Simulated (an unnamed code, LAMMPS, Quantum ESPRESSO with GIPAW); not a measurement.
# What 29Si and 47Ti NMR sees in a model titanosilicate glass

The model is a titanosilicate glass of 42 atoms, Ti2Si5K14O21, relaxed by DFT.

```xyz
42
Lattice="8.8334 0.4321 0.6787 0.4321 9.5905 0.6583 0.6787 0.6583 9.3583" Properties=species:S:1:pos:R:3 pbc="T T T"
Ti    2.7872    2.6389    3.2028
Ti    5.9593    6.3448    6.0904
Si    6.0178    8.4715    8.8852
Si    1.6975    2.8298    6.3786
Si    8.8726    7.0791    9.2435
Si    7.6497    4.4333    7.9329
Si    0.2684    0.3218    2.4840
K     3.1642    5.9325    9.0499
K     3.3376    9.1212    5.5967
K     1.9258    5.8662    5.8439
K     8.1906    7.6699    2.8946
K     6.0814    1.2613    1.9681
K     4.6511    2.9266    8.7049
K     0.3236    2.7230    0.2927
K     8.3156    1.0589    8.4399
K     8.3954    8.6972    6.3300
K     2.9401    9.4858    9.3254
K     5.6588    1.8581    5.6658
K     3.2080    6.7553    2.8982
K     8.3233    3.9289    4.5177
K     5.7375    5.0575    1.5802
O     8.3053    5.9484    8.1248
O     6.3382    4.5860    6.9179
O     2.4438    3.7850    7.4587
O     1.2181    7.5078    7.8646
O     4.1331    1.5786    3.6078
O     8.8152    3.5422    7.1378
O     4.4281    6.4414    5.2253
O     1.3941    8.5431    3.7439
O     0.2597    9.6959    1.5637
O     8.5724    5.6954    1.2785
O     1.3700    1.6227    2.4938
O     3.2688    3.8756    1.9983
O     7.3030    6.5446    4.9763
O     7.7887    1.2523    4.0412
O     5.9393    7.7754    7.3593
O     7.2164    3.7183    9.3115
O     4.9212    7.7850    9.8725
O     5.9644   10.0901    8.7352
O     1.8991    1.2538    6.5821
O     7.5530    8.0926    9.5241
O     2.0278    3.3787    4.8162
```

Atoms are numbered through the whole cell, in this order.

| atom | surroundings | further | mean bond (Å) | bridge angle (°) |
| --- | --- | --- | --- | --- |
| Ti1 | Ti[4] | next 2 Si | 1.841 | 145 |
| Ti2 | Ti[4] | next 2 Si | 1.853 | 138 |
| Si3 | Q2 | next 1 Si, 1 Ti | 1.660 | 148 |
| Si4 | Q2 | next 1 Si, 1 Ti | 1.664 | 140 |
| Si5 | Q2 | next 2 Si | 1.653 | 143 |
| Si6 | Q3 | next 2 Si, 1 Ti | 1.652 | 136 |
| Si7 | Q1 | next 1 Ti | 1.666 | 154 |

Q: Estimate the NMR parameters of these atoms (PBE; GIPAW shieldings, PAW field gradients).

To turn shieldings into shifts, lines fitted to measured solids are used. 29Si: δ = (307.6 − σ) / 1.246, zero at TMS, fitted to 11 measured sites in Al2Si2O5(OH)4, Al2SiO5, BaSiO3, Li2Si2O5, LiAlSi2O6, Mg3Si4O10(OH)2, Na2Si2O5, SiO2 and SrLi2SiO4 and others, with a scatter of 1.4 ppm (standard error over the points kept). Those crystals were relaxed in atoms and cell by the unnamed code on the PAW set used for this model (soft_1). The σ that goes into the line is σ_iso plus the shape term of a spherical sample, 7.1 ppm here. The silicon line rests on four-coordinate oxides alone.

σ_iso holds no macroscopic shape term. C_Q is for 47Ti.

| atom | σ_iso (ppm) | span (ppm) | δ_iso (ppm) | C_Q (MHz) | η_Q |
| --- | --- | --- | --- | --- | --- |
| Ti1 | -364 | 432 | - | 35.0 | 0.55 |
| Ti2 | -354 | 383 | - | -39.1 | 0.68 |
| Si3 | 401.1 | 125.1 | -80.7 | - | - |
| Si4 | 398.8 | 146.6 | -78.8 | - | - |
| Si5 | 399.9 | 145.1 | -79.8 | - | - |
| Si6 | 406.1 | 89.5 | -84.8 | - | - |
| Si7 | 390.1 | 68.6 | -71.8 | - | - |

The mean 29Si shift falls with the number of bridging anions, by 5 to 8 ppm per bridge from Q1 to Q3, the order on which Qn assignments rest, though the sites also differ in their next neighbours, which move the shift too. The shares of structural units belong to this one small cell, cooled at 20 K/ps, and are not those of a real glass. With so few bridging anions this composition lies at or beyond the edge of glass formation, so the cell is a disordered model more than a glass that can be cast. The response used a single k-point, (¼, ¼, ¼). In tests on three oxide cells of about 25 atoms that left errors of 1 to 3.5 ppm on Si and Al, under 1 ppm on B, Li and H and 5 to 12 ppm on O (r.m.s., against a shifted 2×2×2 mesh); other nuclei were not tested. Spans missed by up to 10 ppm on Si and Al and by tens of ppm on O, so none are given for anions.

Wall times in the study that this comes from, which may hold more runs than are used here (PBE, K14Ti2Si5O21, 42 atoms), on shared hosts:

| program | run | k-mesh | cutoff | hardware | wall time |
| --- | --- | --- | --- | --- | --- |
| unnamed code | SCF and fields at the nuclei | 2×2×2 | 420 eV | 4 threads of Arm Neoverse V2 | 43 s |

Each time is that of one step. Some steps read the files of earlier runs, which need not all be listed here.

[Logs are printed without paths, hosts, clocks, repeated set-up lines and the standing remarks that a program may print on its own settings, such as how far it seeks lower states.]

[Hosts, paths, dates, database ids (printed as entryN), source tags and the programs' standing remarks are cut or masked in the printed files.]

[Where a shifted k mesh is named, it is that of the shielding runs; field gradients and relaxations by the unnamed code can have run on the unshifted mesh.]

[This study's Quantum ESPRESSO runs used a patched development version (8.0dev).]
